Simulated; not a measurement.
# OH on Al(100), bridge start, 2x2 cell: photoemission fingerprints

Wanted: core-level shifts and unfolded surface bands for OH on Al(100), bridge start, 2x2 cell.

Program: an electronic-structure code. Level of theory: DFT, PBE, plane-wave PAW, default files, scalar-relativistic. Results are calculated unless marked as measured.

Most raw output is cut from this account.

### 1. The starting structure

The cell holds 5 atoms: 5 Al. Its edges and angles: a = 2.857 Å, b = 2.857 Å, c = 23.080 Å, α = 90.0°, β = 90.0°, γ = 90.0°. It derives from Al. Vacuum lies along c.

### 2. The clean face

The clean face is the reference for what the added atoms change.

input.yaml reads:

```yaml
crystal:
  lattice:
    - [2.856711396, 0.0, 0.0]
    - [0.0, 2.856711396, 0.0]
    - [0.0, 0.0, 23.08]
  atoms:
    - { symbol: Al, position: [0.0, 0.0, 0.675043328] }
    - { symbol: Al, position: [0.5, 0.5, 0.587521664] }
    - { symbol: Al, position: [0.0, 0.0, 0.5] }
    - { symbol: Al, position: [0.5, 0.5, 0.412478336] }
    - { symbol: Al, position: [0.0, 0.0, 0.324956672] }
kpoints:
  mp_grid: { grid: [14, 14, 1] }
scf:
  occupations: { method: fermi_dirac, width: 0.05 }
  n_extra_bands: 12
hamiltonian:
  xc: pbe
  pseudopotentials: { kind: paw }
output:
  forces: true
  write_potential: true
  volumetric_format: []
  dos:
    projected: true
    de: 0.05
    e_range: [-30, 12]
    method: { smearing: { sigma: 0.1, scheme: gaussian } }
efield:
  axis: 3
  dipole_correction: true
relax:
  f_tol: 0.03
  max_steps: 50
  constraints: [{ sites: [2, 3, 4] }]
```

On the command line:

```sh
$ dft run input.yaml --threads 4 --pin off --max-ram 12288MiB --backend cpu --events-out ev --progress --plain --runs-dir out
```

The job ended after 3.1 s (4 threads of Intel Xeon 6975P-C (Granite Rapids), shared host; peak memory 0.53 GiB).

The steps of the relaxation:

| step | energy less that of the first step (eV) | largest force component (eV/Å) |
| --- | --- | --- |
| 1 | 0.0000 | 0.0774 |
| 2 | -0.0022 | 0.0218 |

Forces are held to the 8 operations that the run works with; a distortion that breaks them can't arise in this run.

The atoms that moved most (Å):

| atom | dx | dy | dz | length |
| --- | --- | --- | --- | --- |
| Al1 | 0.000 | 0.000 | 0.063 | 0.063 |
| Al2 | 0.000 | 0.000 | 0.029 | 0.029 |

This step gave:

- free energy: -2686.5655 eV
- energy at zero smearing: -2686.5530 eV
- smearing term TS: 0.02504 eV
- Fermi energy: 1.122 eV
- symmetry operations: 8
- zero of energy: Fermi level
- share of occupied states in no projected shell: 0.015 of the occupied states in the window
- DOS at the Fermi level: 3.269 states/eV/cell
- work function, upper face: 4.274 eV
- work function, lower face: 4.288 eV

This run's widths, added to any smearing of the DOS itself: Gaussian 0.35 eV, Lorentzian 0.05 eV plus 0.05 an eV of depth. Intensity against binding energy, zero at the Fermi level; values in % of the maximum within 13 eV:

| binding energy (eV) | 21.2 eV | 40.8 eV | 250 eV | 1486.7 eV | 5950 eV |
| --- | --- | --- | --- | --- | --- |
| -1.0 | 1.57 | 1.50 | 1.52 | 1.57 | 1.58 |
| -0.5 | 3.01 | 2.95 | 2.98 | 3.01 | 3.00 |
| 0.0 | 43.8 | 45.0 | 45.6 | 43.5 | 42.5 |
| 0.5 | 94.8 | 95.2 | 95.4 | 94.6 | 93.9 |
| 1.0 | 96.5 | 96.6 | 97.1 | 96.2 | 95.3 |
| 1.5 | 76.9 | 78.4 | 78.7 | 76.3 | 75.0 |
| 2.0 | 89.2 | 90.0 | 89.7 | 88.3 | 87.2 |
| 2.5 | 93.9 | 87.9 | 88.1 | 94.5 | 95.8 |
| 3.0 | 85.1 | 78.5 | 79.6 | 85.9 | 87.3 |
| 3.5 | 87.3 | 78.8 | 80.1 | 88.5 | 90.6 |
| 4.0 | 87.7 | 77.7 | 78.7 | 89.1 | 91.8 |
| 4.5 | 63.7 | 57.5 | 59.0 | 64.6 | 65.8 |
| 5.0 | 76.6 | 68.0 | 69.8 | 77.7 | 79.7 |
| 5.5 | 65.5 | 58.7 | 59.9 | 66.3 | 67.8 |
| 6.0 | 71.3 | 63.0 | 64.8 | 72.4 | 74.2 |
| 6.5 | 58.0 | 51.0 | 52.6 | 59.0 | 60.5 |
| 7.0 | 51.4 | 45.1 | 46.9 | 52.4 | 53.8 |
| 7.5 | 54.3 | 46.9 | 48.9 | 55.5 | 57.2 |
| 8.0 | 48.5 | 41.2 | 43.0 | 49.7 | 51.5 |
| 8.5 | 42.7 | 35.4 | 37.4 | 44.0 | 45.8 |
| 9.0 | 38.1 | 30.5 | 32.4 | 39.5 | 41.5 |
| 9.5 | 35.7 | 27.3 | 29.2 | 37.4 | 39.8 |
| 10.0 | 27.6 | 19.8 | 21.6 | 29.3 | 31.6 |
| 10.5 | 20.4 | 13.6 | 15.1 | 22.0 | 24.2 |
| 11.0 | 9.08 | 6.09 | 6.72 | 9.78 | 10.7 |
| 11.5 | - | 2.62 | 2.84 | 3.88 | 4.20 |
| 12.0 | - | 1.60 | 1.72 | 2.26 | 2.42 |

The planar mean, electrostatic potential oscillates, so the rows of the table below give means over windows of 2.02 Å about each position, cut where the curve ends. Its maxima inside the range that stand out by 2 % of the span (Å: eV): 8.5: -2.07, 10.5: -2.07, 12.5: -1.86, 14.6: -1.86. Its minima: 7.5: -5.87, 9.5: -6.07, 11.5: -6.08, 13.6: -6.05, 15.6: -5.87.

From the Fermi level. Planar mean, electrostatic potential against z; means over each step:

| z (Å) | planar mean, electrostatic potential (eV) |
| --- | --- |
| 1.01 | 4.29 |
| 3.03 | 4.29 |
| 5.05 | 4.03 |
| 7.07 | -3.08 |
| 9.09 | -4.63 |
| 11.11 | -4.64 |
| 13.13 | -4.53 |
| 15.15 | -4.38 |
| 17.17 | 2.00 |
| 19.19 | 4.26 |
| 21.21 | 4.27 |

Recipe: projected DOS times atomic cross section and asymmetry factor (linear light, 0° from the polarisation), occupied states only, Fermi edge at 20 K, a Lorentzian width of 0.05 eV growing by 0.05 eV per eV of binding energy, and a resolution of 0.35 eV. Each atom is damped by exp[−depth/(λ cos θ)], θ = 30° from the normal, λ from the universal curve. Curves are cut 10 eV under the photon energy, above any shell that the free atom's threshold puts out of reach, or at the lower edge of the window: 11.2 eV at 21.2 eV, 12.5 eV at 40.8 eV, 12.5 eV at 250 eV, 12.5 eV at 1486.7 eV and 12.5 eV at 5950 eV. Matrix elements of the solid and inelastic losses aren't modelled, nor non-dipole terms, which matter above 3 keV.

How the area divides among the shells (%):

| shell | 21.2 eV | 40.8 eV | 250 eV | 1486.7 eV | 5950 eV |
| --- | --- | --- | --- | --- | --- |
| Al 3s | 81.7 | 53.8 | 54.4 | 87.3 | 97.2 |
| Al 3p | 18.3 | 46.2 | 45.6 | 12.7 | 2.8 |

At the Fermi level the DOS is 3.27 states/eV a cell, and on the broadened curves Al 3p holds 72 % of the total there.

### 3. Relaxation

System of this step: Al20HO. The cell holds 22 atoms: 1 H, 1 O and 20 Al. Cell: a = 5.713 Å, b = 5.713 Å, c = 25.330 Å, α = 90.0°, β = 90.0°, γ = 90.0°. It derives from Al. How the cell was made: adsorbate; added: OH; site: bridge; coverage 0.25 monolayer; cell: 2x2; on one face. Regions: ad, 2 atoms (1 H and 1 O); L1, 4 atoms (4 Al); L2, 4 atoms (4 Al); L3, 4 atoms (4 Al); rest, 8 atoms (8 Al). Vacuum lies along c.

Levels and vacuum steps follow bond lengths, so the atoms are relaxed first. 12 atoms are held to stand for the bulk. A dipole correction cancels the field between unlike faces.

input.yaml reads:

```yaml
crystal:
  lattice:
    - [5.713422792, 0.0, 0.0]
    - [0.0, 5.713422792, 0.0]
    - [0.0, 0.0, 25.33]
  atoms:
    - { symbol: H, position: [0.348598475, 0.0, 0.703908409] }
    - { symbol: O, position: [0.252234649, 0.0, 0.672325306] }
    - { symbol: Al, position: [0.0, 0.0, 0.615080932] }
    - { symbol: Al, position: [0.5, 0.0, 0.615080932] }
    - { symbol: Al, position: [0.0, 0.5, 0.615080932] }
    - { symbol: Al, position: [0.5, 0.5, 0.615080932] }
    - { symbol: Al, position: [0.25, 0.25, 0.535333597] }
    - { symbol: Al, position: [0.75, 0.25, 0.535333597] }
    - { symbol: Al, position: [0.25, 0.75, 0.535333597] }
    - { symbol: Al, position: [0.75, 0.75, 0.535333597] }
    - { symbol: Al, position: [0.0, 0.0, 0.455586261] }
    - { symbol: Al, position: [0.5, 0.0, 0.455586261] }
    - { symbol: Al, position: [0.0, 0.5, 0.455586261] }
    - { symbol: Al, position: [0.5, 0.5, 0.455586261] }
    - { symbol: Al, position: [0.25, 0.25, 0.375838926] }
    - { symbol: Al, position: [0.75, 0.25, 0.375838926] }
    - { symbol: Al, position: [0.25, 0.75, 0.375838926] }
    - { symbol: Al, position: [0.75, 0.75, 0.375838926] }
    - { symbol: Al, position: [0.0, 0.0, 0.296091591] }
    - { symbol: Al, position: [0.5, 0.0, 0.296091591] }
    - { symbol: Al, position: [0.0, 0.5, 0.296091591] }
    - { symbol: Al, position: [0.5, 0.5, 0.296091591] }
kpoints:
  mp_grid: { grid: [6, 6, 1] }
scf:
  occupations: { method: fermi_dirac, width: 0.05 }
  n_extra_bands: 17
hamiltonian:
  xc: pbe
  pseudopotentials: { kind: paw }
output:
  forces: true
  write_potential: true
  volumetric_format: []
efield:
  axis: 3
  dipole_correction: true
relax:
  f_tol: 0.03
  max_steps: 45
  constraints: [{ sites: [10, 11, 12, 13, 14, 15, 16, 17, 18, 19, 20, 21] }]
```

The job ended after 46 s (4 threads; peak memory 1.5 GiB; 2.9 min of CPU time).

This run has no spin polarisation although its electron count is odd.

Step by step:

| step | energy less that of the first step (eV) | largest force component (eV/Å) |
| --- | --- | --- |
| 1 | 0.0000 | 1.5260 |
| 2 | -0.1739 | 0.9925 |
| 3 | -0.3283 | 2.4705 |
| 4 | -0.4310 | 0.1977 |
| 5 | -0.4322 | 0.0928 |
| 6 | -0.4353 | 0.0307 |
| 7 | -0.4355 | 0.0018 |

The run keeps the 2 symmetry operations that it works with, so distortions that break them were not tested.

The atoms that moved most (Å):

| atom | dx | dy | dz | length |
| --- | --- | --- | --- | --- |
| H1 | -0.549 | 0.000 | 0.023 | 0.549 |
| Al4 | 0.088 | 0.000 | 0.138 | 0.164 |
| Al3 | -0.067 | 0.000 | 0.140 | 0.155 |
| O2 | 0.000 | 0.000 | -0.147 | 0.147 |
| Al9 | 0.002 | 0.038 | 0.040 | 0.056 |
| Al7 | 0.002 | -0.038 | 0.040 | 0.056 |
| Al6 | 0.030 | 0.000 | -0.038 | 0.048 |
| Al5 | -0.025 | 0.000 | -0.036 | 0.044 |

This step gave:

- free energy: -11330.4543 eV
- energy at zero smearing: -11330.4154 eV
- smearing term TS: 0.07796 eV
- Fermi energy: 1.134 eV
- symmetry operations: 2
- work function, upper face: 3.01 eV
- work function, lower face: 4.332 eV

The relaxation ends 20 meV an atom lower, with a largest force component of 0.0018 eV/Å on the free atoms. Between step 2 and this run (22 atoms) the value for the work function, upper face moves from 4.27 eV to 3.01 eV (-30 %).

### 4. Bands by layer

The main run: bands along the zone's path, each state's share in the top and middle regions, the DOS and the planar potential. The cell holds 4 small cells, so the bands are unfolded.

input.yaml reads:

```yaml
crystal:
  lattice:
    - [5.713422792, 0.0, 0.0]
    - [0.0, 5.713422792, 0.0]
    - [0.0, 0.0, 25.33]
  atoms:
    - { symbol: H, position: [0.2525720336, 0.0, 0.7048351486] }
    - { symbol: O, position: [0.2522039594, 0.0, 0.666505563] }
    - { symbol: Al, position: [-0.0116846681, 0.0, 0.6206176062] }
    - { symbol: Al, position: [0.5154542462, 0.0, 0.6205142527] }
    - { symbol: Al, position: [-0.0044192508, 0.5, 0.6136618222] }
    - { symbol: Al, position: [0.505300107, 0.5, 0.6135869504] }
    - { symbol: Al, position: [0.2503260597, 0.2432775294, 0.5369163296] }
    - { symbol: Al, position: [0.7503482423, 0.2491695865, 0.5339427292] }
    - { symbol: Al, position: [0.2503260597, 0.7567224706, 0.5369163296] }
    - { symbol: Al, position: [0.7503482423, 0.7508304135, 0.5339427292] }
    - { symbol: Al, position: [0.0, 0.0, 0.455586261] }
    - { symbol: Al, position: [0.5, 0.0, 0.455586261] }
    - { symbol: Al, position: [0.0, 0.5, 0.455586261] }
    - { symbol: Al, position: [0.5, 0.5, 0.455586261] }
    - { symbol: Al, position: [0.25, 0.25, 0.375838926] }
    - { symbol: Al, position: [0.75, 0.25, 0.375838926] }
    - { symbol: Al, position: [0.25, 0.75, 0.375838926] }
    - { symbol: Al, position: [0.75, 0.75, 0.375838926] }
    - { symbol: Al, position: [0.0, 0.0, 0.296091591] }
    - { symbol: Al, position: [0.5, 0.0, 0.296091591] }
    - { symbol: Al, position: [0.0, 0.5, 0.296091591] }
    - { symbol: Al, position: [0.5, 0.5, 0.296091591] }
kpoints:
  mp_grid: { grid: [8, 8, 1] }
scf:
  occupations: { method: fermi_dirac, width: 0.05 }
  n_extra_bands: 24
hamiltonian:
  xc: pbe
  pseudopotentials: { kind: paw }
output:
  forces: true
  write_potential: true
  volumetric_format: []
  efg: { contact_densities: true }
  dos:
    projected:
      site_lists:
        adsorbate: [0, 1]
        layer_1: [2, 3, 4, 5]
        layer_2: [6, 7, 8, 9]
        layer_3: [10, 11, 12, 13]
        other_layers: [14, 15, 16, 17, 18, 19, 20, 21]
    de: 0.05
    e_range: [-30, 12]
    method: { smearing: { sigma: 0.15, scheme: gaussian } }
  eigenstates:
    kpoints:
      - [0.0, 0.0, 0.0]
      - [-0.07142857, -0.07142857, 0.0]
      - [-0.14285714, -0.14285714, 0.0]
      - [-0.21428571, -0.21428571, 0.0]
      - [-0.28571429, -0.28571429, 0.0]
      - [-0.35714286, -0.35714286, 0.0]
      # [... 24 more points ...]
      - [0.0, -0.2, 0.0]
      - [0.0, -0.1, 0.0]
    e_range: [-8.0, 4.0]
    unfold:
      supercell_matrix: [[2, 0, 0], [0, 2, 0], [0, 0, 1]]
      layers:
        axis: 3
        edges: [0.138176, 0.424792, 0.424892, 0.578613, 0.578713, 0.862749]
efield:
  axis: 3
  dipole_correction: true
```

Wall time 47 s (4 threads); peak memory 2.4 GiB; 3 min of CPU time.

This step gave:

| Property | Result |
| --- | --- |
| free energy | -11330.5199 eV |
| energy at zero smearing | -11330.4820 eV |
| smearing term TS | 0.07585 eV |
| Fermi energy | 1.167 eV |
| share of occupied states in no projected shell | 0.014 of the occupied states in the window |
| DOS at the Fermi level | 9.150 states/eV/cell |
| work function, upper face | 3.001 eV |
| work function, lower face | 4.307 eV |

A(k,E), total over k along the path and E. Zero: Fermi level.

Ten even steps from '_' (0.08 eV⁻¹) to '@' (4.70 eV⁻¹), each cell a mean:
```
++++++==..__::==..++++====------++::..--__::......__..__..**++++::++++
::::----..::==::====--==........::----..::::..____....::::::++==**..::
..::::++++==..::++::::::..........::..::--__....::::::......##++==::..
====****--::::++::++==..__________----::..____::::::....::::--==..++==
##++==::::::++::--..::::::......::----::__....::..........::..++++**##
::====..==++----::::______..::....__..____....__..::::::::____--**::::
----==++++--====--__________________::::::::....--::..______..--##++--
@@##++--::==----::____________________::::..::::__________..::::::++@@
==++--++==--==......__________________==::::::::______..::--::__::@@==
##++====::::::..__..::..____________::::--::..........::--::__..==::##
**--==..++..__..______..::......::..____::::::__--------..__..==..==**
==++----....____....______......______..--::........______..==..::--==
--::..::__..______....______________..::__....==______..::==..::==++--
__::::....__::______..::..______..::..____--==......::==--....====..__
____..__::____..________..::::::..________::::..====--..__::++----____
____::::__::__....______________________....--==....__..--==--==______
______........__....__________________....__..::..::--++----++________
______::::....____......__________..::..____::--++++--::++==__________
________..::....____..::::......::::______::__::::--==++::____________
________::........________..::..________::__....====::________________
__________::::........______________........::--..........____________
__________....::__......__________......__::....______________________
```
Columns: k along the path (Å⁻¹) from 0 to 3.75; rows upwards: E (eV) from -7.7 to 3.49.

A(k,E), top over k along the path and E. Zero: Fermi level.

Ten even steps from '_' (0.03 eV⁻¹) to '@' (0.93 eV⁻¹), each cell a mean:
```
++****==..__==%%==@@**++======--++--++%%::--..::::......::==++**::**++
--::----::--++--**######====::==++%%%%--==--........::====::====##::--
..------**++..::**--==--**++##****++--==++..::..------::....--++++::..
++++##**--==::++::**==::..------..--++==::__..----::::::::::--==::**++
@@##++--..::**..::..::====------====----__::::--::........::..::==%%@@
--++::::--++--::::..____..::----..________::::__..::----::..__::**----
----==++**--::++..__________________....--::::..--::::..____..--====--
@@****--..--::::--__________________..::--..::::__________..----..==@@
::==::--::::::__..::__________________--::::::::______..::==--__::##::
::--::==::......__..--..__________..--..::::........::--==::....**..::
++::==..--____::..____::--::::::--::____::::::..========..__..**..--++
::--::..__..____::..______..::..______..::::....::....____::++..::--::
__....::__..______::::______________::::______++________--++....--::__
__..::....__::______..::..__..__..::..____..==......--++==....==::____
..______::....::..______::::----::________::::..++++==::....--....__..
__......__::__..::________..____________::....==....____----::..__..__
..__..::::::::..::--::..____......____::..__..--::..--==--::::..::__..
..::::::--::--....::--::..........::==--::::--::====::::::::......::..
______....::::::......----::..::----..____--..::....::....____________
______..........::____....::::::..__....::__..........________________
::::::..::::::..::::..................::::----==++++++++======----::::
__..........::::..::--..________....::::..::----::..............______
```
Columns: k along the path (Å⁻¹) from 0 to 3.75; rows upwards: E (eV) from -7.7 to 3.49.

[end of part 1 of 3]

[Logs are printed without paths, hosts, clocks, repeated set-up lines and the standing remarks that a program may print on its own settings, such as how far it seeks lower states.]

[Hosts, paths, dates, database ids (printed as entryN), source tags and the programs' standing remarks are cut or masked in the printed files.]

[Maps of the electrostatic potential energy from the program leave out the sawtooth potential of an applied field or a dipole correction, so their vacuum need not be flat; work functions include it.]
